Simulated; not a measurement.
## How the conductance of TiC/MgO/NbB2 changes with thickness

Aim: the conductance of TiC/MgO/NbB2 junctions as the barrier thickens. The lower electrode is TiC rock salt(111), the upper one NbB2 AlB2(0001); the barrier is MgO rock salt(111) (Mg and Mg faces). In the first transport cell, after relaxation, the nearest pair of electrode and barrier is Ti–Mg at 3.23 Å, at a slant, at the lower face and Nb–Mg at 3.15 Å, at a slant, at the upper one. All share a net of side 3.062 Å, which strains the lower electrode by +0.0 %, the upper one by -1.5 % and the barrier by +1.9 %, against typed lattice constants near PBE's. The first steps treat the bulk electrodes alone.

Main program and level: unnamed code; PBE DFT, plane waves, PAW files, in the first sound run; inputs show where later runs differ.

## (1) Starting point

The structure is cubic, space group Fm-3m (No. 225). The conventional cell has a = 4.330 Å, b = 4.330 Å, c = 4.330 Å, α = 90.00°, β = 90.00°, γ = 90.00°. Ti has 6 C at 2.17 Å nearest. C has 6 Ti at 2.17 Å nearest. Farther neighbours are not listed.

## (2) Layer spacing of the electrode, 6 atoms, electrode TiC rock salt(111)

The electrode is held to the junction's net and relaxed along the normal; its spacing is used for the ideal lead layers.

The input, input.yaml:

```yaml
crystal:
  lattice:
    - [3.062, 0.0, 0.0]
    - [-1.531, 2.6517697864, 0.0]
    - [0.0, 0.0, 7.4993896798]
  atoms:
    - { symbol: Ti, position: [0.0, 0.0, 0.0] }
    - { symbol: C, position: [0.3333333333, 0.6666666667, 0.1666666667] }
    - { symbol: Ti, position: [0.6666666667, 0.3333333333, 0.3333333333] }
    - { symbol: C, position: [0.0, 0.0, 0.5] }
    - { symbol: Ti, position: [0.3333333333, 0.6666666667, 0.6666666667] }
    - { symbol: C, position: [0.6666666667, 0.3333333333, 0.8333333333] }
kpoints:
  mp_grid: { grid: [12, 12, 4] }
scf:
  occupations: { method: fermi_dirac, width: 0.1 }
  max_iter: 150
hamiltonian:
  xc: pbe
relax:
  f_tol: 0.01
  max_steps: 40
  cell: { fix: [a, b, angles] }
```

Command:

```sh
$ dft run input.yaml --threads 4 --pin off --max-ram 18432MiB --backend cpu --events-out ev --progress --plain --runs-dir out
```

Numbers of over 12 decimals in the logs are rounded to 6 here.

What it wrote:

```text
Engine: dft, aarch64-unknown-linux-gnu
Pseudopotentials: kind: paw
Pseudopotential: Ti, paw, valence charge 12, recommended cutoff 420 eV (normal), Ti.paw
Pseudopotential: C, paw, valence charge 4, recommended cutoff 420 eV (normal), C.paw
Functional definition: PBE
  parameter kappa = 0.804
  parameter beta = 0.066725
  exchange = pbe_x(kappa = kappa, mu = beta*pi^2/3)
  correlation = pbe_c(beta = beta)
Crystal: 6 atoms, lattice volume = 60.893 Å³
Basis set: ecut = 420 eV, 1213 PW (Γ), exchange–correlation on 48×48×108 points (8 copies of the dense FFT grid, shifted against one another)
Bands: 30, of which v1, the nominal top of the filled ones, is band 24 counted from 1 (23 counted from 0)
Symmetry: 36 space group operations
Space group: R-3m (ITA 166), of the structure as read, at distance tolerance 3.9e-5 Å
k-points: 69 of 576
Non-local potential: Ti, projectors of the file, l = 0: 3, l = 1: 2, l = 2: 3, l = 3: 1
Non-local potential: C, projectors of the file, l = 0: 2, l = 1: 2, l = 2: 1
PAW form: soft (Blöchl's): semilocal exchange-correlation on the pseudo side does not see the compensation charge
PAW one-centre angular grid: Ti, 590 points (default); XC on 64 Gauss nodes
PAW one-centre angular grid: C, 110 points (default); XC on 64 Gauss nodes
Initial density: superposition of atomic densities (neutral atoms: chi_scale 0, normalization atom), corrected by the library's trained network
Initial wavefunctions: pseudopotential atomic-orbital guess
Functional: x = pbe(κ = 0.804, μ = 0.219515), c = pbe(β = 0.066725)
SCF iter   1: F=—  HF=-8256.832055 eV  |F-HF|=—  |Δ(HF+E_count)|=         —  Δρ=3.69e-3  dr2=5.80e-3  ethr=1.77e-3  ⟨swp⟩=4.0  Hψ=7763  notcnv=0
preconditioner: auto → Kerker (q_TF=auto, 2.622 Å⁻¹)  [metal: Δε(μ)=0.066 eV  Ē_g=6.767 eV  σ=0.100 eV  W_gap=0.16  n_scr=24 (ndim 8)  ℏωp=23.3 eV  f_vac=0.000  D(μ)=0.86/eV (n_scr^D=2)]
SCF iter   2: F=—  HF=-8256.830900 eV  |F-HF|=—  |Δ(HF+E_count)|=   1.16e-3  Δρ=1.75e-3  dr2=8.55e-4  ethr=1.21e-5  ⟨swp⟩=2.2  Hψ=3172  notcnv=0
SCF iter   3: F=—  HF=-8256.830935 eV  |F-HF|=—  |Δ(HF+E_count)|=   3.52e-5  Δρ=9.80e-4  dr2=2.86e-4  ethr=1.78e-6  ⟨swp⟩=2.2  Hψ=2553  notcnv=0
SCF iter   4: F=—  HF=-8256.830943 eV  |F-HF|=—  |Δ(HF+E_count)|=   7.57e-6  Δρ=1.25e-4  dr2=7.40e-6  ethr=5.96e-7  ⟨swp⟩=2.2  Hψ=2594  notcnv=0
SCF iter   5: F=—  HF=-8256.830860 eV  |F-HF|=—  |Δ(HF+E_count)|=   8.28e-5  Δρ=2.34e-5  dr2=1.96e-7  ethr=1.54e-8  ⟨swp⟩=2.0  Hψ=2896  notcnv=0
SCF iter   6: F=-8256.830860 eV  HF=-8256.830860 eV  |F-HF|=1.14e-9  |Δ(HF+E_count)|=  1.67e-10  Δρ=7.27e-6  dr2=2.13e-8  ethr=2.08e-10  ⟨swp⟩=4.0  Hψ=6108  notcnv=0
SCF 1 converged in 6 iterations: F = -8256.830860 eV  dr2 = 2.13e-8
  greatest PAW one-centre occupation: 0.999 electrons in one spin orbital (limit 2), on the Ti atom at site 4 (counted from 0), in its partial waves of l = 0
relax step   1: F+E_penalty+E_count = -8256.83085981 eV  Δ(F+E_penalty+E_count) = +0.000e0 eV  max|allowed force component| = 1.468e-25 eV/Å  Δτ_max = 0.0000 Å  P = +0.525 GPa  Ω = 60.893 Å³  fix = [a, b, alpha, beta, gamma]  reactions: a +0.508, b +0.508 GPa  (6 SCF iters, dr2 threshold 1.00e-7 eV, accepted)
Crystal: 6 atoms, lattice volume = 60.982 Å³
Initial density: handed on by an earlier stage of this run
Initial wavefunctions: those handed on with the density
iter 1 solved again at ethr=2.33e-7 eV; its pass at ethr=3.10e-3 eV (dr2=1.12e-4 eV) is discarded
SCF iter   1: F=—  HF=-8256.830909 eV  |F-HF|=—  |Δ(HF+E_count)|=         —  Δρ=3.70e-4  dr2=1.02e-4  ethr=2.33e-7  ⟨swp⟩=2.0  Hψ=10238  notcnv=0
preconditioner: auto → Kerker (q_TF=auto, 2.622 Å⁻¹)  [metal: Δε(μ)=0.059 eV  Ē_g=6.778 eV  σ=0.100 eV  W_gap=0.15  n_scr=24 (ndim 8)  ℏωp=23.3 eV  f_vac=0.000  D(μ)=0.85/eV (n_scr^D=2)]
SCF iter   2: F=—  HF=-8256.830823 eV  |F-HF|=—  |Δ(HF+E_count)|=   8.62e-5  Δρ=1.25e-4  dr2=6.32e-6  ethr=2.12e-7  ⟨swp⟩=2.0  Hψ=2903  notcnv=0
SCF iter   3: F=—  HF=-8256.830822 eV  |F-HF|=—  |Δ(HF+E_count)|=   8.08e-7  Δρ=6.08e-5  dr2=1.51e-6  ethr=1.25e-9  ⟨swp⟩=4.2  Hψ=6457  notcnv=0
SCF iter   4: F=-8256.830822 eV  HF=-8256.830822 eV  |F-HF|=3.11e-8  |Δ(HF+E_count)|=   1.62e-7  Δρ=1.38e-5  dr2=8.71e-8  ethr=1.25e-9  ⟨swp⟩=4.0  Hψ=6146  notcnv=0
SCF 2 converged in 4 iterations: F = -8256.830822 eV  dr2 = 8.71e-8
relax step   2: F+E_penalty+E_count = -8256.83082230 eV  Δ(F+E_penalty+E_count) = +3.750e-5 eV  max|allowed force component| = 1.634e-26 eV/Å  Δτ_max = 0.0000 Å  P = +0.152 GPa  Ω = 60.982 Å³  energy of the carried Pulay correction = -1.518e-4 eV  fix = [a, b, alpha, beta, gamma]  reactions: a +0.302, b +0.302 GPa  (4 SCF iters, dr2 threshold 6.00e-7 eV, accepted)
Crystal: 6 atoms, lattice volume = 60.964 Å³
iter 1 solved again at ethr=1.01e-8 eV; its pass at ethr=3.10e-3 eV (dr2=4.84e-6 eV) is discarded
SCF iter   1: F=—  HF=-8256.830932 eV  |F-HF|=—  |Δ(HF+E_count)|=         —  Δρ=7.69e-5  dr2=4.43e-6  ethr=1.01e-8  ⟨swp⟩=2.0  Hψ=10230  notcnv=0
preconditioner: auto → Kerker (q_TF=auto, 2.622 Å⁻¹)  [metal: Δε(μ)=0.056 eV  Ē_g=6.783 eV  σ=0.100 eV  W_gap=0.14  n_scr=24 (ndim 8)  ℏωp=23.3 eV  f_vac=0.000  D(μ)=0.84/eV (n_scr^D=2)]
SCF iter   2: F=—  HF=-8256.830863 eV  |F-HF|=—  |Δ(HF+E_count)|=   6.90e-5  Δρ=2.17e-5  dr2=1.93e-7  ethr=9.22e-9  ⟨swp⟩=2.0  Hψ=2905  notcnv=0
SCF iter   3: F=-8256.830863 eV  HF=-8256.830863 eV  |F-HF|=5.09e-9  |Δ(HF+E_count)|=   2.71e-8  Δρ=8.98e-6  dr2=2.54e-8  ethr=1.15e-10  ⟨swp⟩=4.1  Hψ=6218  notcnv=0
SCF 3 converged in 3 iterations: F = -8256.830863 eV  dr2 = 2.54e-8
relax step   3: F+E_penalty+E_count = -8256.83086300 eV  Δ(F+E_penalty+E_count) = -4.069e-5 eV  max|allowed force component| = 1.361e-26 eV/Å  Δτ_max = 0.0000 Å  P = +0.230 GPa  Ω = 60.964 Å³  energy of the carried Pulay correction = -1.199e-4 eV  fix = [a, b, alpha, beta, gamma]  reactions: a +0.345, b +0.345 GPa  (3 SCF iters, dr2 threshold 5.53e-8 eV, accepted)
Initial wavefunctions: pseudopotential atomic-orbital guess (no wavefunctions were taken with the density)
iter 1 solved again at ethr=3.11e-8 eV; its pass at ethr=3.10e-3 eV (dr2=1.49e-5 eV) is discarded
SCF iter   1: F=—  HF=-8256.831073 eV  |F-HF|=—  |Δ(HF+E_count)|=         —  Δρ=1.24e-5  dr2=3.64e-8  ethr=3.11e-8  ⟨swp⟩=3.2  Hψ=12256  notcnv=0
preconditioner: auto → Kerker (q_TF=auto, 2.622 Å⁻¹)  [metal: Δε(μ)=0.056 eV  Ē_g=6.782 eV  σ=0.100 eV  W_gap=0.14  n_scr=24 (ndim 8)  ℏωp=23.3 eV  f_vac=0.000  D(μ)=0.85/eV (n_scr^D=2)]
SCF iter   2: F=—  HF=-8256.831004 eV  |F-HF|=—  |Δ(HF+E_count)|=   6.83e-5  Δρ=6.66e-6  dr2=9.76e-9  ethr=7.57e-11  ⟨swp⟩=2.4  Hψ=3500  notcnv=0
SCF iter   3: F=—  HF=-8256.831004 eV  |F-HF|=—  |Δ(HF+E_count)|=   5.20e-9  Δρ=2.27e-6  dr2=3.33e-9  ethr=2.03e-11  ⟨swp⟩=2.0  Hψ=3482  notcnv=0
SCF iter   4: F=—  HF=-8256.831004 eV  |F-HF|=—  |Δ(HF+E_count)|=  6.06e-10  Δρ=4.35e-7  dr2=6.06e-11  ethr=6.94e-12  ⟨swp⟩=2.0  Hψ=2835  notcnv=0
SCF iter   5: F=-8256.831004 eV  HF=-8256.831004 eV  |F-HF|=5.46e-12  |Δ(HF+E_count)|=  1.64e-11  Δρ=9.77e-8  dr2=5.80e-12  ethr=1.00e-12  ⟨swp⟩=4.0  Hψ=6078  notcnv=0
SCF 4 converged in 5 iterations: F = -8256.831004 eV  dr2 = 5.80e-12
relax step   4: F+E_penalty+E_count = -8256.83100449 eV  Δ(F+E_penalty+E_count) = -1.415e-4 eV  max|allowed force component| = 2.386e-27 eV/Å  Δτ_max = 0.0000 Å  P = +0.232 GPa  Ω = 60.964 Å³  fix = [a, b, alpha, beta, gamma]  reactions: a +0.346, b +0.346 GPa  stress off target by 4.31e-3 GPa on what of the cell is left free  SCF on the basis re-selected at this cell (its energy is not comparable with the rows above)  (5 SCF iters)
basis re-selected at this cell: Δ(F+E_penalty+E_count) = -1.415e-4 eV, ΔP = +0.003 GPa vs the last step (what re-selecting the basis moved, of the pressure what is left beyond the Pulay correction that the steps carried, after the strain that the cell walked since its last selection, with what the two solves' SCF thresholds leave and, on support functions, any second-order correction that the steps lacked; it is no m [...]
SCF converged after 5 iterations
Free energy (F): -8256.831004 eV
Harris-Foulkes:  -8256.831004 eV  (|F-HF|=5.46e-12)
Internal energy: -8256.801707 eV  (E = F + TS)
E sigma→0 (E₀):  -8256.816356 eV
Entropy (-TS):   -0.029297 eV (-4.883 meV/atom)
Fermi energy:    14.701900 eV
--- Per-component energies (eV) ---
  E_band       = -332.972385
  E_kinetic    = 1086.965403
  E_local      = -2326.647318  (includes V_loc(G=0)·N_el)
  E_nonlocal   = 95.876219
  E_hartree    = 944.391365
  E_xc         = -442.252246
  E_vxc        = -552.292131  (∫ρ·V_xc dr)
  E_paw        = -3435.707672  (= ΣΔE_a)
  E_vpaw       = -525.657776  (= ΣTr[D̂ρ^β])
  E_aug_tail   = 0.000452  (compensation charges beyond the density's cutoff)
  E_ewald      = -4179.427910
  E_smearing   = -0.029297  (= −TS)
  E_closure    = 0.000000  (closes the sum)
  Σ components = -8256.831004   (vs F -8256.831004, Δ=0.00e0)
--- Forces (eV/Å), atoms counted from 1 ---
  atom   1  Ti     0.00000000     0.00000000     0.00000000
  atom   2  C      0.00000000     0.00000000     0.00000000
  atom   3  Ti     0.00000000     0.00000000     0.00000000
  atom   4  C      0.00000000     0.00000000     0.00000000
  atom   5  Ti     0.00000000     0.00000000     0.00000000
  atom   6  C      0.00000000    -0.00000000    -0.00000000
  max |Σ_I F_I| component: 3.47e-27 eV/Å
--- Stress (GPa, compression-positive) ---
        0.346089      -0.000000      -0.000000
        0.000000       0.346089      -0.000000
        0.000000      -0.000000       0.004314
  P = ⅓ Tr σ = 0.2322 GPa (2.322 kbar)
--- Relaxed structure (3 steps of the walk, 3 accepted, 1 SCFs on fresh bases) ---
  F+E_penalty+E_count = -8256.83100449 eV   max|allowed force component| = 2.386e-27 eV/Å   (the final SCF, on the basis selected at the relaxed cell)
  cell:  # Å, volume = 60.9636 Å³
    - [3.062000, 0, 0]
    - [-1.531000, 2.651770, 0]
    - [0, 0, 7.508098]
  atoms:
    - { symbol: Ti, position: [0, 0, 0] }
    - { symbol: C, position: [0.333333, 0.666667, 0.166667] }
    - { symbol: Ti, position: [0.666667, 0.333333, 0.333333] }
    - { symbol: C, position: [0, 0, 0.500000] }
    - { symbol: Ti, position: [0.333333, 0.666667, 0.666667] }
    - { symbol: C, position: [0.666667, 0.333333, 0.833333] }
```

Run time: 5.8 s. Hardware: 4 threads of Arm Neoverse V2, shared host; peak memory 0.42 GiB; 20 s of CPU time.

Step by step:

| step | energy less that of the first step (eV) | largest force component (eV/Å) | pressure (GPa) | volume (Å³) |
| --- | --- | --- | --- | --- |
| 1 | 0.0000 | 0.0000 | 0.52 | 60.89 |
| 2 | 0.0000 | 0.0000 | 0.15 | 60.98 |
| 3 | 0.0000 | 0.0000 | 0.23 | 60.96 |
| 4* | -0.0001 | 0.0000 | 0.23 | 60.96 |

Relaxation steps marked * repeat the geometry before them on a plane-wave basis chosen anew for their cell, so energy and pressure can jump there.

Forces are held to the 36 operations that the run works with; a distortion that breaks them can't arise in this run.

| cell as run | before | after | change |
| --- | --- | --- | --- |
| a (Å) | 3.062 | 3.062 | +0.0 % |
| b (Å) | 3.062 | 3.062 | +0.0 % |
| c (Å) | 7.499 | 7.508 | +0.1 % |
| volume (Å³/atom) | 10.15 | 10.16 | +0.1 % |

Final coordinates:

```xyz
6
Lattice="3.0620 0.0000 0.0000 -1.5310 2.6518 0.0000 0.0000 0.0000 7.5081" Properties=species:S:1:pos:R:3 pbc="T T T"
Ti    0.0000    0.0000    0.0000
C     0.0000    1.7678    1.2513
Ti    1.5310    0.8839    2.5027
C     0.0000    0.0000    3.7540
Ti    0.0000    1.7678    5.0054
C     1.5310    0.8839    6.2567
```

Numbers from this step:

| Quantity | Value |
| --- | --- |
| free energy | -8256.8310 eV |
| Fermi energy | 14.70 eV |
| pressure | 0.2322 GPa |

## (3) The strained electrode, 3 atoms, electrode NbB2 AlB2(0001)

System of this step: NbB2. The structure is hexagonal, space group P6/mmm (No. 191). The conventional cell has a = 3.062 Å, b = 3.062 Å, c = 3.356 Å, α = 90.00°, β = 90.00°, γ = 120.00°. Nearest to Nb lie 12 B at 2.44 Å. Nearest to B lie 3 B at 1.77 Å and 6 Nb at 2.44 Å. Farther neighbours are not listed.

The electrode is held to the junction's net and relaxed along the normal; its spacing is used for the ideal lead layers.

input.yaml, the sections that differ from step 2:

```yaml
crystal:
  lattice:
    - [3.062, 0.0, 0.0]
    - [-1.531, 2.6517697864, 0.0]
    - [0.0, 0.0, 3.3558688103]
  atoms:
    - { symbol: Nb, position: [0.0, 0.0, 0.0] }
    - { symbol: B, position: [0.3333333333, 0.6666666667, 0.5] }
    - { symbol: B, position: [0.6666666667, 0.3333333333, 0.5] }
kpoints:
  mp_grid: { grid: [12, 12, 9] }
# scf, hamiltonian, relax: as in step 2
```

What it wrote:

```text
[...]
Crystal: 3 atoms, lattice volume = 27.249 Å³
Basis set: ecut = 420 eV, 563 PW (Γ), exchange–correlation on 48×48×48 points (8 copies of the dense FFT grid, shifted against one another)
Bands: 14, of which v1, the nominal top of the filled ones, is band 10 counted from 1 (9 counted from 0)
Symmetry: 24 space group operations
[...]
k-points: 95 of 1296
[...]
SCF iter   1: F=—  HF=-4866.302931 eV  |F-HF|=—  |Δ(HF+E_count)|=         —  Δρ=1.39e-3  dr2=2.77e-4  ethr=1.77e-3  ⟨swp⟩=5.1  Hψ=7049  notcnv=0
[...]
SCF iter   6: F=-4866.302703 eV  HF=-4866.302703 eV  |F-HF|=1.58e-10  |Δ(HF+E_count)|=   6.82e-9  Δρ=1.53e-6  dr2=2.82e-10  ethr=8.84e-11  ⟨swp⟩=1.9  Hψ=4282  notcnv=0
SCF 1 converged in 6 iterations: F = -4866.302703 eV  dr2 = 2.82e-10
[...]
relax step   1: F+E_penalty+E_count = -4866.30270329 eV  Δ(F+E_penalty+E_count) = +0.000e0 eV  max|allowed force component| = 1.480e-16 eV/Å  Δτ_max = 0.0000 Å  P = +7.132 GPa  Ω = 27.249 Å³  fix = [a, b, alpha, beta, gamma]  reactions: a +9.410, b +9.410 GPa  (6 SCF iters, dr2 threshold 1.00e-7 eV, accepted)
Crystal: 3 atoms, lattice volume = 27.441 Å³
[...]
SCF iter   6: F=-4866.303747 eV  HF=-4866.303747 eV  |F-HF|=1.09e-11  |Δ(HF+E_count)|=  2.90e-10  Δρ=3.77e-7  dr2=2.40e-11  ethr=1.14e-11  ⟨swp⟩=1.2  Hψ=3510  notcnv=0
SCF 2 converged in 6 iterations: F = -4866.303747 eV  dr2 = 2.40e-11
relax step   2: F+E_penalty+E_count = -4866.30374718 eV  Δ(F+E_penalty+E_count) = -1.044e-3 eV  max|allowed force component| = 8.018e-17 eV/Å  Δτ_max = 0.0000 Å  P = +5.131 GPa  Ω = 27.441 Å³  energy of the carried Pulay correction = -2.423e-4 eV  fix = [a, b, alpha, beta, gamma]  reactions: a +7.889, b +7.889 GPa  (6 SCF iters, dr2 threshold 3.00e-7 eV, accepted)
Crystal: 3 atoms, lattice volume = 27.416 Å³
[...]
SCF iter   6: F=-4866.303810 eV  HF=-4866.303810 eV  |F-HF|=1.82e-12  |Δ(HF+E_count)|=  2.73e-12  Δρ=5.17e-8  dr2=4.78e-13  ethr=1.00e-12  ⟨swp⟩=1.0  Hψ=3040  notcnv=0
SCF 3 converged in 6 iterations: F = -4866.303810 eV  dr2 = 4.78e-13
relax step   3: F+E_penalty+E_count = -4866.30381008 eV  Δ(F+E_penalty+E_count) = -6.290e-5 eV  max|allowed force component| = 5.489e-16 eV/Å  Δτ_max = 0.0000 Å  P = +5.386 GPa  Ω = 27.416 Å³  energy of the carried Pulay correction = -2.108e-4 eV  fix = [a, b, alpha, beta, gamma]  reactions: a +8.087, b +8.087 GPa  (6 SCF iters, dr2 threshold 3.00e-7 eV, accepted)
[...]
SCF iter   8: F=-4866.304020 eV  HF=-4866.304020 eV  |F-HF|=0.00e0  |Δ(HF+E_count)|=  1.82e-12  Δρ=1.29e-10  dr2=3.50e-18  ethr=1.00e-12  ⟨swp⟩=1.4  Hψ=3118  notcnv=0
SCF 4 converged in 8 iterations: F = -4866.304020 eV  dr2 = 3.50e-18
relax step   4: F+E_penalty+E_count = -4866.30402012 eV  Δ(F+E_penalty+E_count) = -2.100e-4 eV  max|allowed force component| = 4.873e-16 eV/Å  Δτ_max = 0.0000 Å  P = +5.396 GPa  Ω = 27.416 Å³  fix = [a, b, alpha, beta, gamma]  reactions: a +8.093, b +8.093 GPa  stress off target by 2.22e-3 GPa on what of the cell is left free  SCF on the basis re-selected at this cell (its energy is not comparable with the rows above)  (8 SCF iters)
[...]
SCF converged after 8 iterations
Free energy (F): -4866.304020 eV
[...]
Internal energy: -4866.270672 eV  (E = F + TS)
E sigma→0 (E₀):  -4866.287346 eV
Entropy (-TS):   -0.033348 eV (-11.116 meV/atom)
Fermi energy:    18.603329 eV
[...]
--- Stress (GPa, compression-positive) ---
        8.093209      -0.000000       0.000000
       -0.000000       8.093209      -0.000000
        0.000000      -0.000000       0.002216
  P = ⅓ Tr σ = 5.3962 GPa (53.962 kbar)
--- Relaxed structure (3 steps of the walk, 3 accepted, 1 SCFs on fresh bases) ---
[...]
cell:  # Å, volume = 27.4160 Å³
    - [3.062000, 0, 0]
    - [-1.531000, 2.651770, 0]
    - [0, 0, 3.376474]
  atoms:
    - { symbol: Nb, position: [0, 0, 0] }
    - { symbol: B, position: [0.333333, 0.666667, 0.5] }
    - { symbol: B, position: [0.666667, 0.333333, 0.5] }
```

It took 2.8 s on 4 threads; peak memory 0.33 GiB.

The steps of the relaxation:

| step | energy less that of the first step (eV) | largest force component (eV/Å) | pressure (GPa) | volume (Å³) |
| --- | --- | --- | --- | --- |
| 1 | 0.0000 | 0.0000 | 7.13 | 27.25 |
| 2 | -0.0010 | 0.0000 | 5.13 | 27.44 |
| 3 | -0.0011 | 0.0000 | 5.39 | 27.42 |
| 4* | -0.0013 | 0.0000 | 5.40 | 27.42 |

Relaxation steps marked * repeat the geometry before them on a plane-wave basis chosen anew for their cell, so energy and pressure can jump there.

Forces are held to the 24 operations that the run works with; a distortion that breaks them can't arise in this run.

| conventional cell, symmetrised | before | after | change |
| --- | --- | --- | --- |
| a (Å) | 3.062 | 3.062 | +0.0 % |
| b (Å) | 3.062 | 3.062 | +0.0 % |
| c (Å) | 3.356 | 3.376 | +0.6 % |
| volume (Å³/atom) | 9.08 | 9.14 | +0.6 % |

Final coordinates:

```xyz
3
Lattice="3.0620 0.0000 0.0000 -1.5310 2.6518 0.0000 0.0000 0.0000 3.3765" Properties=species:S:1:pos:R:3 pbc="T T T"
Nb    0.0000    0.0000    0.0000
B     0.0000    1.7678    1.6882
B     1.5310    0.8839    1.6882
```

This step gave:

```
free energy  : -4866.3040 eV
Fermi energy : 18.60 eV
pressure     : 5.396 GPa
```

(Part 1 of 6 ends here.)

[Logs are printed without paths, hosts, clocks, repeated set-up lines and the standing remarks that a program may print on its own settings, such as how far it seeks lower states.]

[Hosts, paths, dates, database ids (printed as entryN), source tags and the programs' standing remarks are cut or masked in the printed files.]
